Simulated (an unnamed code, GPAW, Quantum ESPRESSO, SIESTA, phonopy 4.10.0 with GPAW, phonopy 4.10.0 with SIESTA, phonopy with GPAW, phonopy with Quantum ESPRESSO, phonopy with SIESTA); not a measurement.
# RbH3Pb (Pm-3m): modes at Γ in several programs, part 2 of 2

Wanted: relaxed cell and Γ modes of RbH3Pb (Pm-3m), from more than one program.

Quantum ESPRESSO 7.5; DFT LDA, plane waves, GBRV ultrasoft pseudopotentials (first level; the others are named where they enter).

So far, highest optical zone-centre mode (no LO-TO term) (cm⁻¹): step 5 (from forces to phonons, Quantum ESPRESSO LDA (own cell)) 383.

The structure was built from a prototype and need not be the compound's stable phase.

## (7) Forces on displaced atoms, GPAW LDA (own cell)

Level of this step: DFT LDA, scalar-relativistic, plane waves, GPAW PAW setups (GPAW).

forces.py

```python
import os
import numpy as np
from ase.io import read, write
from gpaw import GPAW, PW, FermiDirac
from glob import glob
from ase.parallel import parprint, world

def calculator(label):
    return GPAW(mode=PW(650), xc='LDA', kpts={'size': (6, 6, 6), 'gamma': True}, occupations=FermiDirac(0.01),
                convergence={'forces': 1e-4, 'density': 1e-7}, maxiter=200, txt=label + '.txt')

forces = []
for name in sorted(glob('POSCAR-*')):
    atoms = read(name, format='vasp')
    atoms.calc = calculator(name.replace('POSCAR', 'disp'))
    forces.append(atoms.get_forces())
    parprint(name, 'energy', round(atoms.get_potential_energy(), 6), 'eV  largest force', round(float(abs(forces[-1]).max()), 5), 'eV/A', flush=True)
if world.rank == 0:
    np.save('forces.npy', np.array(forces))
```

POSCAR

```
Rb Pb H 
 1.0000000000000000
     4.4465528999999986    0.0000000000000000    0.0000000000000000
     0.0000000000000000    4.4465528999999986    0.0000000000000000
     0.0000000000000000    0.0000000000000000    4.4465528999999986
 Rb  Pb  H  
   1   1   3
Direct
  0.0000000000000000  0.0000000000000000  0.0000000000000000
  0.4999999999999999  0.4999999999999999  0.4999999999999999
  0.4999999999999999  0.4999999999999999  0.0000000000000000
  0.4999999999999999  0.0000000000000000  0.4999999999999999
  0.0000000000000000  0.4999999999999999  0.4999999999999999
```

displace.py

```python
import phonopy
from phonopy.interface.calculator import read_crystal_structure, write_supercells_with_displacements

cell, info = read_crystal_structure('POSCAR', interface_mode='vasp')
ph = phonopy.Phonopy(cell, supercell_matrix=[1, 1, 1], primitive_matrix='P')
ph.generate_displacements(distance=0.03)
write_supercells_with_displacements('vasp', ph.supercell, ph.supercells_with_displacements)
ph.save('phonopy_disp.yaml')
print(len(ph.supercells_with_displacements), 'displaced supercells of', len(ph.supercell), 'atoms')
```

The run is started by

```
> python displace.py
> mpirun -n 2 gpaw python forces.py
```

Log:

```text
POSCAR-001 energy -15.66444 eV  largest force 0.03879 eV/A
POSCAR-002 energy -15.664573 eV  largest force 0.09301 eV/A
POSCAR-003 energy -15.666353 eV  largest force 0.12717 eV/A
```

Worked out from the results:

```
net force left over, by displaced cell : 0, 0, 0 eV/Å
```

The largest force components lie between 0.039 and 0.13 eV/Å. The forces are taken at 650 eV, well under the cutoff of the relaxation, so they carry a larger basis error.

## (8) Force constants by phonopy, GPAW LDA (own cell)

phonons.py

```python
import numpy as np
import phonopy

ph = phonopy.load('phonopy_disp.yaml', produce_fc=False, is_nac=False)
f = np.load('forces.npy')
ph.forces = f - f.mean(axis=1, keepdims=True)
ph.produce_force_constants()
ph.symmetrize_force_constants()
ph.run_qpoints([[0, 0, 0]])
print('THz', np.round(ph.qpoints.frequencies[0], 3))
ph.set_irreps([0, 0, 0], degeneracy_tolerance=0.05)
ph.show_irreps()
```

The run is started by

```
> python phonons.py
```

Log:

```text
THz [-39.354 -39.354 -39.354 -10.069 -10.069 -10.069  -0.     -0.      0.
   1.852   1.852   1.852  11.784  11.784  11.784]

-------------------------------
  Irreducible representations
-------------------------------
q-point: [0. 0. 0.]
Point group: m-3m
Point group at q-point: m-3m

Original rotation matrices:

     1         2         3         4         5         6
 --------  --------  --------  --------  --------  --------
  1  0  0  -1  0  0   0 -1  0   0  1  0  -1  0  0   1  0  0
  0  1  0   0 -1  0   1  0  0  -1  0  0   0 -1  0   0  1  0
  0  0  1   0  0 -1   0  0  1   0  0 -1   0  0  1   0  0 -1

     7         8         9        10        11        12
 --------  --------  --------  --------  --------  --------
  0  1  0   0 -1  0   1  0  0  -1  0  0   0 -1  0   0  1  0
 -1  0  0   1  0  0   0 -1  0   0  1  0  -1  0  0   1  0  0
  0  0  1   0  0 -1   0  0 -1   0  0  1   0  0 -1   0  0  1

    13        14        15        16        17        18
 --------  --------  --------  --------  --------  --------
 -1  0  0   1  0  0   0  1  0   0 -1  0   0  0  1   0  0 -1
  0  1  0   0 -1  0   1  0  0  -1  0  0   1  0  0  -1  0  0
  0  0 -1   0  0  1   0  0 -1   0  0  1   0  1  0   0 -1  0

    19        20        21        22        23        24
 --------  --------  --------  --------  --------  --------
  0  0  1   0  0 -1   0  0  1   0  0 -1   0  0  1   0  0 -1
  0 -1  0   0  1  0  -1  0  0   1  0  0   0  1  0   0 -1  0
  1  0  0  -1  0  0   0 -1  0   0  1  0  -1  0  0   1  0  0

    25        26        27        28        29        30
 --------  --------  --------  --------  --------  --------
  0  0 -1   0  0  1   0  0 -1   0  0  1   0  0 -1   0  0  1
  1  0  0  -1  0  0   0 -1  0   0  1  0  -1  0  0   1  0  0
  0 -1  0   0  1  0  -1  0  0   1  0  0   0  1  0   0 -1  0

    31        32        33        34        35        36
 --------  --------  --------  --------  --------  --------
  0  0 -1   0  0  1   0  1  0   0 -1  0   1  0  0  -1  0  0
[...]
37        38        39        40        41        42
 --------  --------  --------  --------  --------  --------
[...]
43        44        45        46        47        48
 --------  --------  --------  --------  --------  --------
[...]
Transformation matrix:

 1.000  0.000  0.000
 0.000  1.000  0.000
 0.000  0.000  1.000

Rotation matrices after transformation matrix:

     E         i        C4        S4       C4^2       sgh
 --------  --------  --------  --------  --------  --------
[...]
C4        S4       C4^2       sgh       C2        sgd
 --------  --------  --------  --------  --------  --------
[...]
C4^2       sgh       C2        sgd       C3        S6
 --------  --------  --------  --------  --------  --------
[...]
C2        sgd       C3        S6        C4        S4
 --------  --------  --------  --------  --------  --------
[...]
C3        S6        C2        sgd       C3        S6
 --------  --------  --------  --------  --------  --------
[...]
C4        S4        C3        S6        C4        S4
 --------  --------  --------  --------  --------  --------
[...]
0  1  0   0 -1  0   0  0  1   0  0 -1   0  0  1   0  0 -1
  1  0  0  -1  0  0   1  0  0  -1  0  0   0 -1  0   0  1  0

    C3        S6        C2        sgd       C3        S6
 --------  --------  --------  --------  --------  --------
  0 -1  0   0  1  0  -1  0  0   1  0  0   0 -1  0   0  1  0
  0  0  1   0  0 -1   0  0  1   0  0 -1   0  0 -1   0  0  1
 -1  0  0   1  0  0   0  1  0   0 -1  0   1  0  0  -1  0  0

    C2        sgd       C3        S6        C4        S4
 --------  --------  --------  --------  --------  --------
 -1  0  0   1  0  0   0  1  0   0 -1  0   1  0  0  -1  0  0
  0  0 -1   0  0  1   0  0 -1   0  0  1   0  0 -1   0  0  1
  0 -1  0   0  1  0  -1  0  0   1  0  0   0  1  0   0 -1  0

Character table:

  1 ( -39.354): T1u
    ( 3,   0.0) ( 3, 180.0) ( 1,   0.0) ( 1, 180.0) ( 1, 180.0) ( 1,   0.0)
    ( 1,   0.0) ( 1, 180.0) ( 1, 180.0) ( 1,   0.0) ( 1, 180.0) ( 1,   0.0)
    ( 1, 180.0) ( 1,   0.0) ( 1, 180.0) ( 1,   0.0) ( 0,   0.0) ( 0,   0.0)
    ( 1, 180.0) ( 1,   0.0) ( 0,   0.0) ( 0,   0.0) ( 1,   0.0) ( 1, 180.0)
    ( 0,   0.0) ( 0,   0.0) ( 1, 180.0) ( 1,   0.0) ( 0,   0.0) ( 0,   0.0)
    ( 1,   0.0) ( 1, 180.0) ( 0,   0.0) ( 0,   0.0) ( 1,   0.0) ( 1, 180.0)
    ( 0,   0.0) ( 0,   0.0) ( 1, 180.0) ( 1,   0.0) ( 0,   0.0) ( 0,   0.0)
    ( 1, 180.0) ( 1,   0.0) ( 0,   0.0) ( 0,   0.0) ( 1,   0.0) ( 1, 180.0)

  4 ( -10.069): T2u
    ( 3,   0.0) ( 3, 180.0) ( 1, 180.0) ( 1,   0.0) ( 1, 180.0) ( 1,   0.0)
    ( 1, 180.0) ( 1,   0.0) ( 1, 180.0) ( 1,   0.0) ( 1,   0.0) ( 1, 180.0)
    ( 1, 180.0) ( 1,   0.0) ( 1,   0.0) ( 1, 180.0) ( 0,   0.0) ( 0,   0.0)
    ( 1,   0.0) ( 1, 180.0) ( 0,   0.0) ( 0,   0.0) ( 1, 180.0) ( 1,   0.0)
    ( 0,   0.0) ( 0,   0.0) ( 1,   0.0) ( 1, 180.0) ( 0,   0.0) ( 0,   0.0)
    ( 1, 180.0) ( 1,   0.0) ( 0,   0.0) ( 0,   0.0) ( 1, 180.0) ( 1,   0.0)
    ( 0,   0.0) ( 0,   0.0) ( 1,   0.0) ( 1, 180.0) ( 0,   0.0) ( 0,   0.0)
    ( 1,   0.0) ( 1, 180.0) ( 0,   0.0) ( 0,   0.0) ( 1, 180.0) ( 1,   0.0)

  7 (   0.000): T1u
[...]
10 (   1.852): T1u
[...]
13 (  11.784): T1u
    ( 3,   0.0) ( 3, 180.0) ( 1,   0.0) ( 1, 180.0) ( 1, 180.0) ( 1,   0.0)
    ( 1,   0.0) ( 1, 180.0) ( 1, 180.0) ( 1,   0.0) ( 1, 180.0) ( 1,   0.0)
    ( 1, 180.0) ( 1,   0.0) ( 1, 180.0) ( 1,   0.0) ( 0,   0.0) ( 0,   0.0)
    ( 1, 180.0) ( 1,   0.0) ( 0,   0.0) ( 0,   0.0) ( 1,   0.0) ( 1, 180.0)
    ( 0,   0.0) ( 0,   0.0) ( 1, 180.0) ( 1,   0.0) ( 0,   0.0) ( 0,   0.0)
    ( 1,   0.0) ( 1, 180.0) ( 0,   0.0) ( 0,   0.0) ( 1,   0.0) ( 1, 180.0)
    ( 0,   0.0) ( 0,   0.0) ( 1, 180.0) ( 1,   0.0) ( 0,   0.0) ( 0,   0.0)
    ( 1, 180.0) ( 1,   0.0) ( 0,   0.0) ( 0,   0.0) ( 1,   0.0) ( 1, 180.0)
```

Numbers from this step:

```
highest optical zone-centre mode (no LO-TO term) : 393.1 cm⁻¹
lowest optical zone-centre mode                  : -1313 cm⁻¹
```

No LO-TO term; unit eigenvectors of the mass-weighted matrix. The modes at Γ (shares of kinetic energy by element, %) (negative means imaginary):

| mode | frequency (cm⁻¹) | symmetry | Rb % | Pb % | H % |
| --- | --- | --- | --- | --- | --- |
| 1 | -1312.7 | T1u | 0 | 0 | 100 |
| 2 | -1312.7 | T1u | 0 | 0 | 100 |
| 3 | -1312.7 | T1u | 0 | 0 | 100 |
| 4 | -335.9 | T2u | 0 | 0 | 100 |
| 5 | -335.9 | T2u | 0 | 0 | 100 |
| 6 | -335.9 | T2u | 0 | 0 | 100 |
| 7 | 0.0 | T1u | 29 | 70 | 1 |
| 8 | 0.0 | T1u | 29 | 70 | 1 |
| 9 | 0.0 | T1u | 29 | 70 | 1 |
| 10 | 61.8 | T1u | 71 | 29 | 0 |
| 11 | 61.8 | T1u | 71 | 29 | 0 |
| 12 | 61.8 | T1u | 71 | 29 | 0 |
| 13 | 393.1 | T1u | 0 | 1 | 99 |
| 14 | 393.1 | T1u | 0 | 1 | 99 |
| 15 | 393.1 | T1u | 0 | 1 | 99 |

The highest optical mode goes from 383 cm⁻¹ in the first level to 393 cm⁻¹, in a cell 0.2 % smaller, which alone would push it that way.

## (9) Side by side: Quantum ESPRESSO LDA GBRV ultrasoft 40 (own cell) and GPAW LDA 650 (own cell)

Both runs label their modes, so like is set beside like.

Worked out from the results:

```
root-mean-square difference : 66.71 cm⁻¹
largest difference          : 100.6 cm⁻¹
```

Optical modes, paired by symmetry label. Frequencies side by side, by row:

| q (reciprocal lattice) | mode | Quantum ESPRESSO LDA GBRV ultrasoft 40 (own cell) (cm⁻¹) | GPAW LDA 650 (own cell) (cm⁻¹) |
| --- | --- | --- | --- |
| 0 0 0 | 1 | -1226 | -1313 |
| 0 0 0 | 2 | -1226 | -1313 |
| 0 0 0 | 3 | -1226 | -1313 |
| 0 0 0 | 4 | -235.3 | -335.9 |
| 0 0 0 | 5 | -235.3 | -335.9 |
| 0 0 0 | 6 | -235.3 | -335.9 |
| 0 0 0 | 10 | 61.43 | 61.78 |
| 0 0 0 | 11 | 61.43 | 61.78 |
| 0 0 0 | 12 | 61.43 | 61.78 |
| 0 0 0 | 13 | 383.1 | 393.1 |
| 0 0 0 | 14 | 383.1 | 393.1 |
| 0 0 0 | 15 | 383.1 | 393.1 |

The largest difference on the solved modes is 100.6 cm⁻¹, 8.2 % of the first level's largest frequency in size, on a mode that goes from 235i to 336i cm⁻¹.

## (10) Displaced cells, SIESTA LDA SZP

Strictly confined atomic orbitals (SZP) keep the basis small; forces then carry an error of the basis and a ripple from the real-space grid.

This step: DFT LDA, numerical atomic orbitals (SZP), PseudoDojo norm-conserving pseudopotentials converted to PSML (SIESTA 5.4.2).

forces.py

```python
import os
import numpy as np
from ase.io import read, write
from ase.units import Rydberg
from ase.calculators.siesta import Siesta
from ase.calculators.siesta.parameters import Species
from glob import glob

def calculator(label):
    return Siesta(label='siesta', directory=label, command='mpirun -n 2 siesta < PREFIX.fdf > PREFIX.out', xc='PW92', basis_set='SZP',
                  energy_shift=0.002 * Rydberg, mesh_cutoff=800 * Rydberg, spin='non-polarized', pseudo_path=os.path.abspath('pseudo'), symlink_pseudos=True,
                  species=[Species(symbol=e, basis_set='SZP', pseudopotential=e + '.psml') for e in ['Rb', 'Pb', 'H']],
                  fdf_arguments={'kgrid.MonkhorstPack': ['6 0 0 0.0', '0 6 0 0.0', '0 0 6 0.0'], 'SCF.DM.Tolerance': 1e-6, 'MaxSCFIterations': 200, 'SCF.MustConverge': True,
                                 'ElectronicTemperature': '0.01 eV', 'SCF.Mixer.Weight': 0.2, 'SCF.Mixer.History': 8, 'Diag.ParallelOverK': True,
                                 'Grid.CellSampling': ['0.5 0.5 0.0', '0.5 0.0 0.5', '0.0 0.5 0.5']})

forces = []
for name in sorted(glob('POSCAR-*')):
    atoms = read(name, format='vasp')
    atoms.calc = calculator(name.replace('POSCAR', 'disp'))
    forces.append(atoms.get_forces())
    print(name, 'energy', round(atoms.get_potential_energy(), 6), 'eV  largest force', round(float(abs(forces[-1]).max()), 5), 'eV/A', flush=True)
np.save('forces.npy', np.array(forces))
```

POSCAR

```
Rb Pb H 
 1.0000000000000000
     4.4489872999999971    0.0000000000000000    0.0000000000000000
     0.0000000000000000    4.4489872999999971    0.0000000000000000
     0.0000000000000000    0.0000000000000000    4.4489872999999971
 Rb  Pb  H  
   1   1   3
Direct
  0.0000000000000000  0.0000000000000000  0.0000000000000000
  0.5000000000000000  0.5000000000000000  0.5000000000000000
  0.5000000000000000  0.5000000000000000  0.0000000000000000
  0.5000000000000000  0.0000000000000000  0.5000000000000000
  0.0000000000000000  0.5000000000000000  0.5000000000000000
```

displace.py is that of step 7.

The run is started by

```
> python displace.py
> python forces.py
```

Log:

```text
POSCAR-001 energy -2695.31019 eV  largest force 0.04191 eV/A
POSCAR-002 energy -2695.310194 eV  largest force 0.05302 eV/A
POSCAR-003 energy -2695.311424 eV  largest force 0.06667 eV/A
```

Numbers from this step:

- net force left over, by displaced cell: 3.00e-5, 3.00e-5, 1.00e-5 eV/Å

The largest force components lie between 0.042 and 0.067 eV/Å.

## (11) From forces to phonons, SIESTA LDA SZP

phonons.py is that of step 8.

The run is started by

```
> python phonons.py
```

Log:

```text
THz [-28.12  -28.12  -28.12   -0.      0.      0.      2.359   2.359   2.359
  10.447  10.447  10.447  13.85   13.85   13.85 ]

-------------------------------
  Irreducible representations
-------------------------------
q-point: [0. 0. 0.]
Point group: m-3m
Point group at q-point: m-3m

Original rotation matrices:

     1         2         3         4         5         6
 --------  --------  --------  --------  --------  --------
  1  0  0  -1  0  0   0 -1  0   0  1  0  -1  0  0   1  0  0
  0  1  0   0 -1  0   1  0  0  -1  0  0   0 -1  0   0  1  0
  0  0  1   0  0 -1   0  0  1   0  0 -1   0  0  1   0  0 -1

     7         8         9        10        11        12
 --------  --------  --------  --------  --------  --------
[...]
13        14        15        16        17        18
 --------  --------  --------  --------  --------  --------
[...]
37        38        39        40        41        42
[...]
43        44        45        46        47        48
[...]
Transformation matrix:

 1.000  0.000  0.000
[...]
C2        sgd       C3        S6        C4        S4
[...]
C3        S6        C2        sgd       C3        S6
[...]
C4        S4        C3        S6        C4        S4
[...]
C3        S6        C2        sgd       C3        S6
 --------  --------  --------  --------  --------  --------
[...]
C2        sgd       C3        S6        C4        S4
 --------  --------  --------  --------  --------  --------
[...]
0  0 -1   0  0  1   0  0 -1   0  0  1   0  0 -1   0  0  1
  0 -1  0   0  1  0  -1  0  0   1  0  0   0  1  0   0 -1  0

Character table:

  1 ( -28.120): T1u
    ( 3,   0.0) ( 3, 180.0) ( 1,   0.0) ( 1, 180.0) ( 1, 180.0) ( 1,   0.0)
    ( 1,   0.0) ( 1, 180.0) ( 1, 180.0) ( 1,   0.0) ( 1, 180.0) ( 1,   0.0)
    ( 1, 180.0) ( 1,   0.0) ( 1, 180.0) ( 1,   0.0) ( 0,   0.0) ( 0,   0.0)
[...]
4 (  -0.000): T1u
[...]
7 (   2.359): T1u
[...]
10 (  10.447): T2u
[...]
13 (  13.850): T1u
[...]
( 0,   0.0) ( 0,   0.0) ( 1, 180.0) ( 1,   0.0) ( 0,   0.0) ( 0,   0.0)
    ( 1, 180.0) ( 1,   0.0) ( 0,   0.0) ( 0,   0.0) ( 1,   0.0) ( 1, 180.0)
```

Numbers from this step:

* highest optical zone-centre mode (no LO-TO term): 462.0 cm⁻¹
* lowest optical zone-centre mode: -938.0 cm⁻¹

No LO-TO term; unit eigenvectors of the mass-weighted matrix. The modes at Γ (shares of kinetic energy by element, %) (negative means imaginary):

| mode | frequency (cm⁻¹) | symmetry | Rb % | Pb % | H % |
| --- | --- | --- | --- | --- | --- |
| 1 | -938.0 | T1u | 0 | 0 | 100 |
| 2 | -938.0 | T1u | 0 | 0 | 100 |
| 3 | -938.0 | T1u | 0 | 0 | 100 |
| 4 | 0.0 | T1u | 29 | 70 | 1 |
| 5 | 0.0 | T1u | 29 | 70 | 1 |
| 6 | 0.0 | T1u | 29 | 70 | 1 |
| 7 | 78.7 | T1u | 71 | 29 | 0 |
| 8 | 78.7 | T1u | 71 | 29 | 0 |
| 9 | 78.7 | T1u | 71 | 29 | 0 |
| 10 | 348.5 | T2u | 0 | 0 | 100 |
| 11 | 348.5 | T2u | 0 | 0 | 100 |
| 12 | 348.5 | T2u | 0 | 0 | 100 |
| 13 | 462.0 | T1u | 0 | 1 | 99 |
| 14 | 462.0 | T1u | 0 | 1 | 99 |
| 15 | 462.0 | T1u | 0 | 1 | 99 |

Displacements in mode 1 (-938.0 cm⁻¹), the largest set to 1:
```
Rb1  0.00  0.00  0.00
Pb2  0.00  0.00  0.00
H3   0.00 -0.05  1.00
H4   0.00  0.38 -0.12
H5   0.00 -0.05 -0.12
```

Displacements in mode 14 (462.0 cm⁻¹), the largest set to 1:
```
Rb1  0.00 -0.01  0.00
Pb2  0.00 -0.01  0.00
H3   0.00  1.00 -0.02
H4   0.00  0.24 -0.10
H5   0.00  1.00 -0.10
```

The highest optical mode goes from 383 cm⁻¹ in the first level to 462 cm⁻¹ in the same cell.

## (12) The two compared: Quantum ESPRESSO LDA GBRV ultrasoft 40 (own cell) and SIESTA LDA SZP

Worked out from the results:

```
root-mean-square difference : 327.9 cm⁻¹
largest difference          : 583.8 cm⁻¹
```

Optical modes, paired by symmetry label. Frequencies side by side, by row:

| q (reciprocal lattice) | mode | Quantum ESPRESSO LDA GBRV ultrasoft 40 (own cell) (cm⁻¹) | SIESTA LDA SZP (cm⁻¹) |
| --- | --- | --- | --- |
| 0 0 0 | 1 | -1226 | -938 |
| 0 0 0 | 2 | -1226 | -938 |
| 0 0 0 | 3 | -1226 | -938 |
| 0 0 0 | 4 | -235.3 | 348.5 |
| 0 0 0 | 5 | -235.3 | 348.5 |
| 0 0 0 | 6 | -235.3 | 348.5 |
| 0 0 0 | 10 | 61.43 | 78.7 |
| 0 0 0 | 11 | 61.43 | 78.7 |
| 0 0 0 | 12 | 61.43 | 78.7 |
| 0 0 0 | 13 | 383.1 | 462 |
| 0 0 0 | 14 | 383.1 | 462 |
| 0 0 0 | 15 | 383.1 | 462 |

The largest difference on the solved modes is 583.8 cm⁻¹, 48 % of the first level's largest frequency in size, on a mode that goes from 235i to 348 cm⁻¹.

## (13) The ladder

Results are set side by side.

Optical modes at the zone centre, no LO-TO term. Levels:

| level | volume (Å³/atom) | highest (cm⁻¹) | median (cm⁻¹) | lowest optical (cm⁻¹) | imaginary modes |
| --- | --- | --- | --- | --- | --- |
| Quantum ESPRESSO LDA GBRV ultrasoft 40 (own cell) | 17.61 | 383.1 | -86.9 | -1226 | 6 |
| GPAW LDA 650 (own cell) | 17.58 | 393.1 | -137.1 | -1313 | 6 |
| SIESTA LDA SZP | 17.61 | 462 | 213.6 | -938 | 3 |

The highest mode spans 383.1 to 462.0 cm⁻¹ over the rows.

## (14) What came out

```
space group after relaxation                                                       : Pm-3m
highest and lowest optical mode, Quantum ESPRESSO LDA GBRV ultrasoft 40 (own cell) : 383 and -1226 cm⁻¹
highest and lowest optical mode, GPAW LDA 650 (own cell)                           : 393 and -1313 cm⁻¹
highest and lowest optical mode, SIESTA LDA SZP                                    : 462 and -938 cm⁻¹
highest optical zone-centre mode (no LO-TO term) (first level)                     : 383.1 cm⁻¹
```

In words: With Quantum ESPRESSO LDA the optical modes of RbH3Pb at the zone centre run from 1226i to 383 cm⁻¹, so the structure is a saddle point at this level. Without the LO-TO term the highest polar mode is the transverse one. In the first level's cell, SIESTA LDA SZP misses Quantum ESPRESSO LDA GBRV ultrasoft 40 by 27 % of its largest frequency in size (root mean square). Each in its own relaxed cell, GPAW LDA 650 misses Quantum ESPRESSO LDA GBRV ultrasoft 40 by 5.4 % of its largest frequency in size (root mean square). GPAW LDA 650 (own cell) and SIESTA LDA SZP stand 32 % apart by the same measure. Imaginary modes count as negative numbers here; near zero a small change of the force constants moves a frequency far, so these shares overstate differences in soft modes and another measure could rank the levels otherwise. Every level has imaginary modes at the zone centre, so this structure is a saddle point. No LO-TO term was added to the displaced-cell results, so polar modes near Γ lack their splitting. These are harmonic frequencies at zero temperature: anharmonic shifts and linewidths and thermal expansion are left out. Spin-orbit coupling is left out, which can matter for the heavy elements here. The unnamed code's run uses PAW files made for PBE under another functional. The structure is a hypothetical one, built on a prototype.

[Host names and launcher messages were left out of these logs when they were recorded.]

[Logs are printed without paths, hosts, clocks, repeated set-up lines and the standing remarks that a program may print on its own settings, such as how far it seeks lower states.]

[Hosts, paths, dates, database ids (printed as entryN), source tags and the programs' standing remarks are cut or masked in the printed files.]
